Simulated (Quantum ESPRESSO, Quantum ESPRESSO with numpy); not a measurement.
# Band extrema and thermoelectric coefficients of Na3TeCl (invented, antiperovskite type), part 6 of 6

Wanted: the gap, valleys, effective masses and constant-relaxation-time transport of Na3TeCl (invented, antiperovskite type).

Quantum ESPRESSO 7.5; DFT PBEsol, scalar-relativistic, plane waves, GBRV ultrasoft pseudopotentials.

So far. Step 6 (Bands along a path): The path shows a direct gap of 2.54 eV (valence top at Γ, conduction bottom at Γ). Step 7 (Effective masses): The refined gap is 2.544 eV, within a few meV of the value on the ground-state mesh. The valence top is threefold here, which spin–orbit coupling would split.

## Step 8: Transport from the interpolated bands

Boltzmann transport with one relaxation time: doping only moves the chemical potential, and τ drops out of the Seebeck and Hall coefficients.

This step: DFT PBEsol, scalar-relativistic, plane waves, GBRV ultrasoft pseudopotentials (Quantum ESPRESSO with numpy post-processing).

Numbers from this step:

| Item | Value |
| --- | --- |
| hole density-of-states mass at 300 K | 7.2 m_e, all valleys |
| electron density-of-states mass at 300 K | 0.348 m_e, all valleys; rough where light |
| gap used | 2.544 eV |

Rigid bands, constant relaxation time; rows that the mesh does not resolve are left out; x, y and z agree. Transport, by row, the first 40 of 48 rows:

```
T (K)  doping (cm^-3, + holes)  mu - E_VBM (eV)  S x (uV/K)  sigma/tau x (1/(Ω m s))  kappa_e/tau x (W/(m K s))  S² sigma/tau x (W/(m K² s))  R_H, B along z (cm³/C)  Lorenz number (1e-8 V²/K²)  conductivity mass (m_e)  minority/majority carriers  mean S with tau ~ 1/DOS (uV/K)
  300                 -1.00e21            3.339       -12.8                  4.83e19                    3.52e14                       7.97e9                -0.00623                        2.43                    0.583                    4.00e-57                            -2.3
  300                 -3.00e20            2.948       -26.1                  1.84e19                    1.33e14                      1.26e10                 -0.0208                         2.4                    0.458                    4.80e-50                           -12.3
  300                 -1.00e20             2.75       -51.6                  6.88e18                    4.80e13                      1.84e10                 -0.0624                        2.33                    0.409                    3.10e-46                           -29.3
  300                 -3.00e19            2.636      -102.5                  2.22e18                    1.43e13                      2.33e10                  -0.208                        2.14                    0.381                    8.50e-44                           -67.4
  300                 -1.00e19            2.578      -173.3                  7.65e17                    4.53e12                      2.30e10                  -0.624                        1.98                    0.369                    2.40e-42                          -131.2
  300                 -3.00e18            2.535        -267                  2.32e17                    1.32e12                      1.65e10                   -2.08                        1.89                    0.364                    4.10e-41                          -219.6
  300                 -1.00e18            2.503      -358.4                  7.77e16                    4.35e11                       9.98e9                   -6.26                        1.87                    0.363                    4.20e-40                          -309.1
  300                 -1.00e17            2.442      -555.4                  7.78e15                    4.33e10                       2.40e9                   -62.6                        1.86                    0.362                    4.50e-38                          -505.1
  300                  1.00e17           0.2194       964.6                  6.99e14                     4.46e9                       6.50e8                    91.9                        2.13                     4.03                    4.50e-38                           877.6
  300                  1.00e18           0.1598       766.3                  6.99e15                    4.46e10                       4.10e9                    9.19                        2.13                     4.03                    4.50e-40                           679.2
  300                  3.00e18           0.1314       671.7                  2.10e16                    1.34e11                       9.45e9                    3.06                        2.13                     4.03                    5.00e-41                           584.6
  300                  1.00e19           0.1002       568.1                  6.98e16                    4.46e11                      2.25e10                   0.918                        2.13                     4.04                    4.50e-42                             481
  300                  3.00e19           0.0715       474.1                  2.09e17                    1.33e12                      4.70e10                   0.305                        2.13                     4.04                    5.00e-43                             387
  300                  1.00e20           0.0393       372.6                  6.93e17                    4.43e12                      9.63e10                  0.0906                        2.13                     4.06                    4.30e-44                           285.4
  300                  3.00e20            0.008       284.1                  2.05e18                    1.31e13                      1.66e11                  0.0293                        2.13                     4.12                    4.30e-45                           196.9
  300                  1.00e21          -0.0319       198.3                  6.57e18                    4.10e13                      2.58e11                 0.00784                        2.08                     4.29                    2.70e-46                           112.9
  600                 -1.00e21            3.334       -25.5                  4.80e19                    6.89e14                      3.11e10                -0.00625                        2.39                    0.587                    1.90e-28                            -4.4
  600                 -3.00e20            2.942       -52.3                  1.82e19                    2.53e14                      4.98e10                 -0.0209                        2.31                    0.464                    1.20e-24                           -25.4
  600                 -1.00e20            2.739       -97.9                  6.75e18                    8.70e13                      6.47e10                 -0.0626                        2.15                    0.417                    1.90e-22                           -60.3
  600                 -3.00e19            2.611      -173.3                  2.14e18                    2.54e13                      6.43e10                  -0.209                        1.98                    0.395                    7.30e-21                          -126.4
  600                 -1.00e19            2.533      -257.6                  7.29e17                    8.29e12                      4.84e10                  -0.626                         1.9                    0.387                    9.90e-20                          -206.9
  600                 -3.00e18            2.463      -357.4                  2.20e17                    2.46e12                      2.82e10                   -2.09                        1.86                    0.383                    1.30e-18                            -305
  600                 -1.00e18            2.404      -450.9                  7.37e16                    8.18e11                      1.50e10                   -6.26                        1.85                    0.382                    1.20e-17                            -398
  600                 -1.00e17            2.284      -648.8                  7.38e15                    8.17e10                       3.10e9                   -62.6                        1.85                    0.382                    1.20e-15                          -595.6
  600                  1.00e17           0.5085        1061                  5.68e14                     4.47e9                       6.39e8                    60.6                        1.31                     4.97                    1.20e-15                            1006
  600                  1.00e18           0.3895       862.8                  5.68e15                    4.47e10                       4.22e9                    6.06                        1.31                     4.97                    1.20e-17                           807.6
  600                  3.00e18           0.3327       768.2                  1.70e16                    1.34e11                      1.00e10                    2.02                        1.31                     4.97                    1.40e-18                             713
  600                  1.00e19           0.2704       664.5                  5.67e16                    4.47e11                      2.50e10                   0.605                        1.31                     4.97                    1.20e-19                           609.3
  600                  3.00e19           0.2134       569.9                  1.70e17                    1.34e12                      5.52e10                   0.201                        1.31                     4.97                    1.40e-20                             515
  600                  1.00e20           0.1507       466.4                  5.66e17                    4.44e12                      1.23e11                  0.0599                        1.31                     4.98                    1.20e-21                           412.3
  600                  3.00e20           0.0924       372.6                  1.69e18                    1.32e13                      2.34e11                  0.0195                         1.3                     5.01                    1.30e-22                           320.6
  600                  1.00e21           0.0254       271.4                  5.51e18                    4.26e13                      4.06e11                  0.0054                        1.29                     5.12                    1.10e-23                             227
  900                 -1.00e21            3.326         -38                  4.74e19                    9.95e14                      6.84e10                -0.00628                        2.33                    0.594                    8.90e-19                              -7
  900                 -3.00e20             2.93       -76.9                  1.79e19                    3.54e14                      1.06e11                 -0.0209                         2.2                    0.472                    4.90e-16                           -39.7
  900                 -1.00e20            2.718      -136.1                  6.57e18                    1.20e14                      1.22e11                 -0.0628                        2.03                    0.429                    2.20e-14                           -89.9
  900                 -3.00e19            2.571      -222.1                  2.06e18                    3.54e13                      1.02e11                  -0.209                        1.91                     0.41                    5.00e-13                          -169.8
  900                 -1.00e19            2.469      -310.8                  6.98e17                    1.17e13                      6.74e10                  -0.628                        1.86                    0.404                    5.60e-12                          -256.3
  900                 -3.00e18             2.37      -412.3                  2.11e17                    3.49e12                      3.58e10                   -2.09                        1.84                    0.401                    6.70e-11                          -356.9
  900                 -1.00e18            2.283      -506.4                  7.03e16                    1.16e12                      1.80e10                   -6.28                        1.84                    0.401                    6.10e-10                          -450.7
  900                 -1.00e17            2.103      -704.5                  7.04e15                    1.16e11                       3.49e9                   -62.8                        1.83                      0.4                     6.20e-8                          -648.7
```

Mean of the diagonal. Table of Seebeck coefficient by p-type doping:

```
p-type doping (cm^-3)  300 K (μV/K)  600 K (μV/K)  900 K (μV/K)
               1.0e17           965          1061          1093
               1.0e18           766           863           895
               3.0e18           672           768           800
               1.0e19           568           664           696
               3.0e19           474           570           602
               1.0e20           373           466           498
               3.0e20           284           373           403
               1.0e21           198           271           300
```

The density of states has structure finer than the step of the table below, so its rows give means over 0.2 eV, whole bins alone (the curve runs from -1.5 to 4.04 eV). Peaks (eV: height): -0.94: 13.6, -0.56: 16.0, -0.48: 16.2, -0.14: 30.1.

Table of density of states by energy, zero at the valence-band maximum; means over each step:

```
energy (eV)  density of states (states/eV/cell)
       -1.4                                   0
       -1.2                               0.326
       -1.0                                9.63
       -0.8                                7.94
       -0.6                                10.8
       -0.4                                10.3
       -0.2                                17.9
        0.0                                3.21
        0.2                                   0
        0.4                                   0
        0.6                                   0
        0.8                                   0
        1.0                                   0
        1.2                                   0
        1.4                                   0
        1.6                                   0
        1.8                                   0
        2.0                                   0
        2.2                                   0
        2.4                                   0
        2.6                              0.0589
        2.8                               0.171
        3.0                               0.262
        3.2                               0.369
        3.4                               0.502
        3.6                               0.670
        3.8                               0.899
```

Settings: bands on 10×10×10 points, 416 star functions (5 a point), sums on 70×70×70; no shift of the gap.

The thermal density-of-states mass of electrons, 0.35 mₑ, agrees with 0.35 mₑ from the curvature and the valley count.

## Step 9: Results

| Property | Result |
| --- | --- |
| gap | 2.544 eV, direct |
| valence-band maximum | Γ |
| conduction-band minimum | Γ |
| electron masses (mₑ) | 0.348, 0.348, 0.348 |
| hole masses along [100], from the top branch down (mₑ) | 3.67, 3.67, 0.506 |
| hole masses along [111], from the top branch down (mₑ) | 3.6, 3.6, 0.509 |
| Seebeck coefficient at 300 K, n-type 1e19 cm⁻³ (x, y, z) | -173, -173, -173 µV/K |
| Seebeck coefficient at 300 K, p-type 1e19 cm⁻³ (x, y, z) | 568, 568, 568 µV/K |

What this shows: Na3TeCl (invented, antiperovskite type) has a direct gap of 2.54 eV at this level, from Γ to Γ, with conductivity masses of 0.35 mₑ (from the curvature) for electrons and 4.0 mₑ (thermal average) for holes. The conduction valley is nearly isotropic. The valence top is 3-fold degenerate, so holes have several branches whose masses depend on direction. Spin–orbit coupling, left out here, would split a branch off, which lowers the hole density of states and the p-type Seebeck coefficient. At 1e20 cm⁻³ and 300 K the power factor over τ is larger for holes, by a factor of 5.2; equal relaxation times are assumed, which favours heavy bands. Between 1e17 and 1e18 cm⁻³ the Seebeck coefficient of holes falls by 198 µV/K, the (k/e) ln 10 = 198 µV/K a decade of a non-degenerate gas. Holes this heavy tend to trap themselves as small polarons, for which band transport fails. Semilocal functionals usually give gaps that are too small, and light masses that are too light along with them. Spin–orbit coupling is left out, which can shift and split bands of the heavier elements. The structure was built on a prototype and is not known to exist; its stability against other structures was not tested. A zone-centre mode is imaginary: this structure is unstable and would distort.

Measured cost of this study's runs, whether or not they are used above (Quantum ESPRESSO's pw.x, PBEsol, Na3TeCl, 5 atoms, cutoff 45 Ry), all on 4 MPI ranks of Intel Xeon Platinum 8488C (Sapphire Rapids), shared host:

| run | k-mesh | dense mesh | runs | wall time |
| --- | --- | --- | --- | --- |
| SCF | 4×4×4 | – | 2 | 16 to 18 s each |
| cell relaxation | 4×4×4 | – | 1 | 3.3 min |
| states at fixed density | 10×10×10 | 10×10×10 | 1 | 30 s |
| bands at fixed density | – | – | 2 | 27 s to 1.8 min each |

Each time is that of one step. Some steps read the files of earlier runs, which need not all be listed here.

[Launcher and loader lines and one remark on files are left out of these logs.]

[Logs are printed without paths, hosts, clocks, repeated set-up lines and the standing remarks that a program may print on its own settings, such as how far it seeks lower states.]

[Hosts, paths, dates, database ids (printed as entryN), source tags and the programs' standing remarks are cut or masked in the printed files.]
